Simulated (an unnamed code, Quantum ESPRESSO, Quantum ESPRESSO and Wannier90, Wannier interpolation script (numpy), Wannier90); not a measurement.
## 2H TaSSe monolayer: intrinsic spin Hall effect

Aim: the intrinsic spin Hall conductivity of 2H TaSSe monolayer and its change with filling.

Method: PBE, plane waves, spinors with spin–orbit coupling; Wannier interpolation, in Quantum ESPRESSO and Wannier90.

This is a report of a sequence of runs, with most program output left out.

## (1) Starting point

The cell holds 3 atoms: 1 Ta, 1 S and 1 Se. Its edges and angles: a = 3.599 Å, b = 3.599 Å, c = 16.660 Å, α = 90.0°, β = 90.0°, γ = 120.0°. own sheet built from covalent radii, 13 A of vacuum; start for a relaxation. Vacuum lies along c.

Coordinates:

```cif
data_structure
_symmetry_space_group_name_H-M 'P 1'
_symmetry_Int_Tables_number 1
_cell_length_a 3.5991
_cell_length_b 3.5991
_cell_length_c 16.6600
_cell_angle_alpha 90.000
_cell_angle_beta 90.000
_cell_angle_gamma 120.000
_cell_volume 186.89
loop_
_atom_site_label
_atom_site_type_symbol
_atom_site_fract_x
_atom_site_fract_y
_atom_site_fract_z
_atom_site_occupancy
Ta1 Ta 0.00000 0.00000 0.50446 1
S2 S 0.33333 0.66667 0.60747 1
Se3 Se 0.33333 0.66667 0.38808 1
```

 

## (2) Coarse relaxation

The built sheet is only a guess, so atoms and in-plane cell are relaxed first, cheaply: no spin–orbit coupling and a coarse mesh. The height of the cell is held.

Contents of input.yaml:

```yaml
crystal:
  lattice:
    - [3.59905, 0.0, 0.0]
    - [-1.799525, 3.116869, 0.0]
    - [0.0, 0.0, 16.66]
  atoms:
    - { symbol: Ta, position: [0.0, 0.0, 0.50445554] }
    - { symbol: S, position: [0.33333333, 0.66666667, 0.60746809] }
    - { symbol: Se, position: [0.33333333, 0.66666667, 0.38807637] }
kpoints:
  mp_grid: { grid: [6, 6, 1] }
scf:
  occupations: { method: fermi_dirac, width: 0.05 }
  max_iter: 100
hamiltonian:
  xc: pbe
relax:
  adjacent_minimum: "off"
  f_tol: 0.05
  max_steps: 40
  cell: { fix: [c, alpha, beta] }
```

Command:

```bash
dft run input.yaml --threads 4 --pin off --max-ram 10240MiB --backend cpu --events-out ev --progress --plain --runs-dir out
```

Run time: 4.4 s. Hardware: 4 threads of Arm Neoverse V2, shared host; peak memory 0.45 GiB.

The steps of the relaxation:

```
step  energy less that of the first step (eV)  largest force component (eV/Å)  pressure (GPa)  volume (Å³)
   1                                   0.0000                          3.0212           -7.03       186.89
   2                                  -0.9378                          0.8353           -3.33       181.95
   3                                  -1.1114                          0.7231            1.53       164.44
   4                                  -1.1385                          0.1398           -0.25       167.55
   5                                  -1.1395                          0.0034           -0.02       167.39
  6*                                  -1.1388                          0.0036           -0.02       167.39
```

Relaxation steps marked * repeat the geometry before them on a plane-wave basis chosen anew for their cell, so energy and pressure can jump there.

Forces are held to the 6 operations that the run works with; a distortion that breaks them can't arise in this run.

```csv
cell as run,before,after,change
a (Å),3.599,3.406,-5.4 %
b (Å),3.599,3.406,-5.4 %
```

The atoms that moved most (Å, along periodic axes as changes of fractional coordinates times the final cell, across vacuum about the mean position):

```
atom     dx     dy      dz  length
 Se3  0.000  0.000   0.210   0.210
  S2  0.000  0.000  -0.209   0.209
```

The relaxed structure:

```xyz
3
Lattice="3.4062 0.0000 0.0000 -1.7031 2.9498 0.0000 0.0000 0.0000 16.6600" Properties=species:S:1:pos:R:3
Ta    0.0000    0.0000    8.4030
S     0.0000    1.9665    9.9114
Se    0.0000    1.9665    6.6757
```

## (3) Relaxation

A finer mesh and a tighter force limit finish the relaxation; a new start also renews the basis for the changed cell.

Contents of input.yaml:

```yaml
crystal:
  lattice:
    - [3.4061536953, 0.0, 0.0]
    - [-1.7030768476, 2.9498156293, 0.0]
    - [0.0, 0.0, 16.66]
  atoms:
    - { symbol: Ta, position: [0.0, 0.0, 0.5043796817] }
    - { symbol: S, position: [0.3333333333, 0.6666666667, 0.5949209328] }
    - { symbol: Se, position: [0.3333333333, 0.6666666667, 0.4006993855] }
kpoints:
  mp_grid: { grid: [8, 8, 1] }
scf:
  occupations: { method: fermi_dirac, width: 0.05 }
  max_iter: 100
hamiltonian:
  xc: pbe
relax:
  adjacent_minimum: "off"
  f_tol: 0.01
  max_steps: 60
  cell: { fix: [c, alpha, beta] }
```

Wall time 3.1 s (4 threads); peak memory 0.43 GiB; 11 s of CPU time.

Little changed from the start: no atom moved by 0.005 Å and no cell edge by 0.1 %.

The relaxations use PAW potentials, the runs below norm-conserving ones.

## (4) Self-consistent run

A spin Hall current needs spin–orbit coupling here, so the states are spinors from the start. The run fixes the density and the energy scale for the windows of the Wannier step.

Contents of scf.in:

```
&control
  calculation = 'scf', prefix = 'w', outdir = './tmp', pseudo_dir = './pseudo'
/
&system
  ibrav = 0, nat = 3, ntyp = 3
  ecutwfc = 73
  occupations = 'smearing', smearing = 'fd', degauss = 0.003675
  nbnd = 49
  noncolin = .true., lspinorb = .true.
/
&electrons
  conv_thr = 1e-09, mixing_beta = 0.4, mixing_mode = 'plain', electron_maxstep = 100
/
CELL_PARAMETERS angstrom
 3.40700544 -0.00000000 0.00000000
 -1.70350272 2.95055326 -0.00000000
 0.00000000 0.00000000 16.66000000
ATOMIC_SPECIES
 Ta 1.0 Ta.upf
 S 1.0 S.upf
 Se 1.0 Se.upf
ATOMIC_POSITIONS crystal
 Ta -0.00000000 -0.00000000 0.50436653
 S 0.33333333 0.66666667 0.59486148
 Se 0.33333333 0.66666667 0.40077199
K_POINTS automatic
 7 7 1 0 0 0
```

Command:

```bash
OMP_NUM_THREADS=1 mpirun -n 4 pw.x -nk 4 -in scf.in > scf.out
```

Read from the output:

```yaml
fermi_energy: 0.439 eV
```

The run, held to time reversal, converged; its Fermi energy lies at 0.44 eV on this program's zero.

## (5) Reference path

A path that lies mostly off the mesh serves as the test of the interpolation.

Contents of bands.in:

```
&control
  calculation = 'bands', prefix = 'w', outdir = './tmp', pseudo_dir = './pseudo', verbosity = 'low'
/
&system
  ibrav = 0, nat = 3, ntyp = 3
  ecutwfc = 73
  occupations = 'smearing', smearing = 'fd', degauss = 0.003675
  nbnd = 49
  noncolin = .true., lspinorb = .true.
/
&electrons
  conv_thr = 1e-09, mixing_beta = 0.4, mixing_mode = 'plain', electron_maxstep = 100, diago_full_acc = .true.
/
CELL_PARAMETERS angstrom
 3.40700544 -0.00000000 0.00000000
 -1.70350272 2.95055326 -0.00000000
 0.00000000 0.00000000 16.66000000
ATOMIC_SPECIES
 Ta 1.0 Ta.upf
 S 1.0 S.upf
 Se 1.0 Se.upf
ATOMIC_POSITIONS crystal
 Ta -0.00000000 -0.00000000 0.50436653
 S 0.33333333 0.66666667 0.59486148
 Se 0.33333333 0.66666667 0.40077199
K_POINTS crystal_b
4
 0.00000000 0.00000000 0.00000000 10
 0.50000000 0.00000000 0.00000000 10
 0.33333333 0.33333333 0.00000000 10
 0.00000000 0.00000000 0.00000000 10
```

Command:

```bash
OMP_NUM_THREADS=1 mpirun -n 4 pw.x -nk 4 -in bands.in > bands.out
```

## (6) Non-self-consistent run

This interface needs every point of a uniform mesh, without symmetry, and many empty states for the outer window.

Contents of nscf.in:

```
&control
  calculation = 'nscf', prefix = 'w', outdir = './tmp', pseudo_dir = './pseudo', verbosity = 'low'
/
&system
  ibrav = 0, nat = 3, ntyp = 3
  ecutwfc = 73
  occupations = 'smearing', smearing = 'fd', degauss = 0.003675
  nbnd = 112
  noncolin = .true., lspinorb = .true.
  nosym = .true., noinv = .true.
/
&electrons
  conv_thr = 1e-09, mixing_beta = 0.4, mixing_mode = 'plain', electron_maxstep = 100, diago_full_acc = .true.
/
CELL_PARAMETERS angstrom
 3.40700544 -0.00000000 0.00000000
 -1.70350272 2.95055326 -0.00000000
 0.00000000 0.00000000 16.66000000
ATOMIC_SPECIES
 Ta 1.0 Ta.upf
 S 1.0 S.upf
 Se 1.0 Se.upf
ATOMIC_POSITIONS crystal
 Ta -0.00000000 -0.00000000 0.50436653
 S 0.33333333 0.66666667 0.59486148
 Se 0.33333333 0.66666667 0.40077199
K_POINTS crystal
25
 0.0000000000 0.0000000000 0.0000000000 0.04000000
 0.0000000000 0.2000000000 0.0000000000 0.04000000
 0.0000000000 0.4000000000 0.0000000000 0.04000000
 ... (the rest of the uniform mesh)
```

Command:

```bash
OMP_NUM_THREADS=1 mpirun -n 4 pw.x -nk 4 -in nscf.in > nscf.out
```

## (7) Overlaps, projections and spin matrices

Overlaps between neighbouring points give spreads and the position operator; the spin matrices serve the spin current.

Contents of pw2wan.in:

```
&inputpp
  outdir = './tmp', prefix = 'w', seedname = 'w'
  write_mmn = .true., write_amn = .true., write_spn = .true., spn_formatted = .true.
/
```

Command:

```bash
OMP_NUM_THREADS=1 mpirun -n 4 pw2wannier90.x -in pw2wan.in > pw2wannier90.out
```

## (8) Wannier90

The subspace is chosen for smoothness across the zone with the frozen states kept; with no localisation steps the functions are the projections of the trial orbitals on that subspace.

Contents of w.win:

```
num_wann = 28
num_bands = 94
exclude_bands = 1-18
dis_win_max = 21.7
dis_froz_max = 3.44
dis_num_iter = 40
dis_conv_tol = 1e-7
dis_mix_ratio = 0.8
num_iter = 0
conv_tol = 1e-6
conv_window = 4
num_print_cycles = 50
guiding_centres = true
spinors = true
spn_formatted = true
write_u_matrices = true
begin projections
f=-0.000000,-0.000000,0.504367:s;d
f=0.333333,0.666667,0.594861:s;p
f=0.333333,0.666667,0.400772:s;p
end projections
begin unit_cell_cart
ang
 3.40700544 -0.00000000 0.00000000
 -1.70350272 2.95055326 -0.00000000
 0.00000000 0.00000000 16.66000000
end unit_cell_cart
begin atoms_frac
Ta -0.00000000 -0.00000000 0.50436653
S 0.33333333 0.66666667 0.59486148
Se 0.33333333 0.66666667 0.40077199
end atoms_frac
mp_grid = 5 5 1
begin kpoints
 0.0000000000 0.0000000000 0.0000000000
 0.0000000000 0.2000000000 0.0000000000
 0.0000000000 0.4000000000 0.0000000000
 ... (the rest of the uniform mesh)
end kpoints
```

Command:

```bash
OMP_NUM_THREADS=1 mpirun -n 4 wannier90.x w > wannier90.out
```

Wannier90's subspace iteration was stopped at its cap, which is common practice; the check of the interpolation is the first test of the model.

Numbers from this step:

```yaml
gauge_invariant_spread: 32.50 Å²
diagonal_spread: 0.09637 Å²
off_diagonal_spread: 13.44 Å²
total_spread: 46.03 Å²
```

## (9) Check of the interpolation

Before any sum the model is held against the path.

Contents of w.win:

```
(the same file with)
geninterp = true
```

Command:

```bash
OMP_NUM_THREADS=1 postw90.x w > geninterp.out
```

Wannier model against the run's bands. Electronic bands along the path, in eV, zero at the Fermi level; # counts the bands kept:

```
  point     #9    #10    #11    #12    #13    #14   #15   #16
      Γ  -1.03  -1.03  -0.84  -0.84   0.92   0.92  3.24  3.24
halfway  -1.52  -1.47  -1.25  -1.22  -0.04  -0.01  2.58  2.83
      M  -1.64  -1.64  -0.99  -0.99  -0.22  -0.22  3.24  3.24
halfway  -2.49  -2.26  -1.62  -1.61   0.04   0.32  2.76  2.93
      K  -2.89  -2.71  -1.77  -1.72   0.42   0.79  2.11  2.14
halfway  -1.94  -1.77  -1.16  -1.00  -0.13   0.04  2.38  2.54
      Γ  -1.03  -1.03  -0.84  -0.84   0.92   0.92  3.24  3.24
```

The same for DFT:

| point | #9 | #10 | #11 | #12 | #13 | #14 | #15 | #16 |
| --- | --- | --- | --- | --- | --- | --- | --- | --- |
| Γ | -1.03 | -1.03 | -0.84 | -0.84 | 0.92 | 0.92 | 3.04 | 3.04 |
| M | -1.63 | -1.63 | -1.04 | -1.04 | -0.31 | -0.31 | 3.19 | 3.19 |
| K | -2.87 | -2.71 | -1.79 | -1.74 | 0.42 | 0.79 | 2.14 | 2.15 |
| Γ | -1.03 | -1.03 | -0.84 | -0.84 | 0.92 | 0.92 | 3.04 | 3.04 |

Read from the output:

```
miss along the path near the Fermi energy, r.m.s.  : 0.0268 eV
miss along the path near the Fermi energy, largest : 0.0901 eV
```

## (10) Sums over the zone

Now the model is summed over the zone. Several meshes show the convergence; the finer ones use the symmetry of the state to skip equivalent points.

A script takes Wannier90's subspace and gauge as they are, with no iterations of its own, and reads the exact spin matrices. Pairs of states closer than 0.02 eV are damped in the spin and orbital sums (the key broadening serves the optics alone). Meshes are rounded to multiples of the Wannier mesh, and the results are averaged over the point group, which imposes its zeros and equalities. The cell holds 16.7 Å along the normal, vacuum included. Logs give S/cm of that cell; tables and results give the sheet's conductance, and components with a current or field along the normal have no meaning.

Contents of berry.in:

```
seed = w
model = wannier90
reduce_mesh = true
fermi_energy = 0.43900
temperature = 100
threads = 4
electrons = 17
meshes = 55 55 1  120 120 1  175 175 1
outer_window = -13.83 21.7
frozen_window = -13.83 3.44
broadening = 0.05
plane = -0.5 -0.5 -0.0  1 0 0  0 1 0
plane_points = 61
node_window = 0.2
node_mesh = 14
```

Command:

```bash
python berry.py berry.in
```

The job ended after 5.6 s (4 threads; peak memory 0.19 GiB; 14 s of CPU time).

The model follows the run's bands within 1.5 eV of the Fermi energy to 27 meV r.m.s. and 90 meV at worst, inside the 50 and 400 meV that were set as limits.

On the meshes from coarse to fine the spin Hall component z:xy at 100 K reads -0.123, -0.166 and -0.161 (hbar/e) e²/h. The last step changes it by about 3 %.

T = 100 K, mesh [175, 175, 1]. Spin Hall conductivity, z:xy against shift of the Fermi energy, zero at the neutral filling:

shift of the Fermi energy (eV), spin Hall conductivity, z:xy ((hbar/e) e²/h) and a bar from the least value:
```
    -1.50     -0.622 #
    -1.40     -0.208 #########
    -1.35     -0.090 ############
    -1.25     -0.689 
    -1.20     -0.197 ##########
    -1.10      0.579 #########################
    -1.00      0.861 ##############################
    -0.95      0.577 #########################
    -0.85      0.069 ###############
    -0.75      0.031 ##############
    -0.70      0.031 ##############
    -0.60      0.031 ##############
    -0.55      0.031 ##############
    -0.45      0.058 ##############
    -0.35     -0.027 #############
    -0.30     -0.075 ############
    -0.20     -0.120 ###########
    -0.10     -0.183 ##########
    -0.05     -0.186 ##########
     0.00     -0.161 ##########
     0.05     -0.124 ###########
     0.10     -0.099 ###########
     0.20     -0.067 ############
     0.30     -0.097 ###########
     0.35     -0.093 ############
     0.45     -0.081 ############
     0.55     -0.006 #############
     0.60      0.034 ##############
     0.70      0.129 ################
     0.75      0.176 #################
     0.85      0.215 #################
     0.95      0.032 ##############
     1.00      0.028 ##############
     1.10      0.028 ##############
     1.20      0.028 ##############
     1.25      0.028 ##############
     1.35      0.028 ##############
     1.40      0.028 ##############
     1.50      0.028 ##############
```

The orbital current is built from atom-centred L of all projected shells; its size, and at times its sign, hang on that choice and on the model.

T = 100 K, mesh [175, 175, 1]. Orbital Hall conductivity, z:xy against shift of the Fermi energy, zero at the neutral filling:

| shift of the Fermi energy (eV) | orbital Hall conductivity, z:xy ((hbar/e) e²/h) |
| --- | --- |
| -1.50 | 1.07 |
| -1.40 | 1.68 |
| -1.35 | 1.44 |
| -1.25 | 0.782 |
| -1.20 | 0.31 |
| -1.10 | -1.10 |
| -1.00 | -0.8 |
| -0.95 | -0.552 |
| -0.85 | -0.113 |
| -0.75 | -0.148 |
| -0.70 | -0.148 |
| -0.60 | -0.148 |
| -0.55 | -0.148 |
| -0.45 | -0.026 |
| -0.35 | 0.232 |
| -0.30 | 0.362 |
| -0.20 | 0.621 |
| -0.10 | 0.744 |
| -0.05 | 0.79 |
| 0.00 | 0.834 |
| 0.05 | 0.882 |
| 0.10 | 0.935 |
| 0.20 | 1.06 |
| 0.30 | 1.20 |
| 0.35 | 1.28 |
| 0.45 | 1.42 |
| 0.55 | 1.50 |
| 0.60 | 1.55 |
| 0.70 | 1.67 |
| 0.75 | 1.74 |
| 0.85 | 1.81 |
| 0.95 | 1.78 |
| 1.00 | 1.78 |
| 1.10 | 1.78 |
| 1.20 | 1.78 |
| 1.25 | 1.78 |
| 1.35 | 1.78 |
| 1.40 | 1.78 |
| 1.50 | 1.78 |

Sign(Ω) log10(1 + |Ω|/Å²), Ω along z of the filled states over k along [1.0, 0.0, 0.0] and k along [0.0, 1.0, 0.0].

Ten even steps from '0' (-0.58) to '9' (0.58), each cell a mean:
```
532333333344323674666554466566
764212233331123675650000012655
576432001200124577650001110155
568753200110023578664001111026
558876421211123678866410111006
546998755222234689996651011006
545788765432234578997666310016
556888776543334567888986663356
568998777655444567787999866665
687788777665544556677788778655
666666655555554555555456666666
333333345444444544444443333333
443122112223344554433222112213
433331000212234555443222100134
346633310111234566654322111344
389986333200124567765432112454
399889843300013567777442100354
399888985331123678887875321144
379888899533124679988997642134
448988899943224578997899765324
443789999943423678866667787532
334335544333523676556666666764
```
Columns: k along [1.0, 0.0, 0.0] from -0.5 to 0.5; rows upwards: k along [0.0, 1.0, 0.0] from -0.5 to 0.5.

## (11) Spin Hall conductivity by postw90

postw90 gives one component by its own formula, as a check of size and sign.

Contents of w.win:

```
(the same file with)
berry = true
berry_task = shc
shc_method = qiao
berry_kmesh = 55 55 1
shc_alpha = 1
shc_beta = 2
shc_gamma = 3
kubo_adpt_smr = false
kubo_smr_fixed_en_width = 0.02
fermi_energy_min = -0.5610
fermi_energy_max = 1.4390
fermi_energy_step = 0.1
```

Command:

```bash
OMP_NUM_THREADS=1 mpirun -n 4 postw90.x w > shc.out
```

Hardware: 4 MPI ranks.

T = 0 K, mesh [55, 55, 1]. The spin Hall conductivity, z:xy by shift of the Fermi energy, zero at the Fermi energy typed for the model:

```csv
shift of the Fermi energy (eV),"spin Hall conductivity, z:xy ((hbar/e) e²/h)"
-1.000,1.71
-0.900,0.326
-0.800,0.009
-0.700,0.009
-0.600,0.009
-0.500,0.009
-0.400,-0.105
-0.300,0.011
-0.200,-0.126
-0.100,-0.174
0.000,-0.131
0.100,-0.095
0.200,-0.21
0.300,-0.197
0.400,-0.009
0.500,-0.006
0.600,0.14
0.700,0.206
0.800,0.238
0.900,0.168
1.000,-0.001
```

The scan is centred on the Fermi energy typed for the model. At zero temperature and on this coarse mesh it is a rough check: at zero shift it gives -0.131 against -0.161 from the script's dense sum.

## (12) Results

| Item | Value |
| --- | --- |
| spin Hall conductivity z:xy (spin:current,field) at 100 K | -0.161 (hbar/e) e²/h |
| orbital Hall conductivity z:xy at 100 K, atom-centred L of all projected shells | 0.834 (hbar/e) e²/h |
| Wannier functions | 28, miss along the path 27 meV r.m.s. near the Fermi energy |

What this shows: The spin Hall conductivity z:xy is -0.161 (hbar/e) e²/h. The largest component of the tensor is another one, x:xx with 0.271 on the last mesh and 0.256 on the one before. In doubt: the spin Hall value (on the coarsest mesh the averaging over the point group removed a part that isn't small against it). The curvature on the map reaches about 9.0 Å². Only the intrinsic part is computed; wherever there are carriers, scattering adds side-jump and skew parts of either sign.

[Logs and program files are shortened in this print: banners, set-up blocks, solver, clock and traceback lines can be left out without a mark of their own.]

[Logs are printed without paths, hosts, clocks, repeated set-up lines and the standing remarks that a program may print on its own settings, such as how far it seeks lower states.]

[Hosts, paths, dates, database ids (printed as entryN), source tags and the programs' standing remarks are cut or masked in the printed files.]

[Where a cell is said to come from a database of computed structures, the database is the Materials Project.]

[Lattice constants of own cells that a recipe calls measured were typed without a cited source.]

[This study's Quantum ESPRESSO runs used version 7.5.]
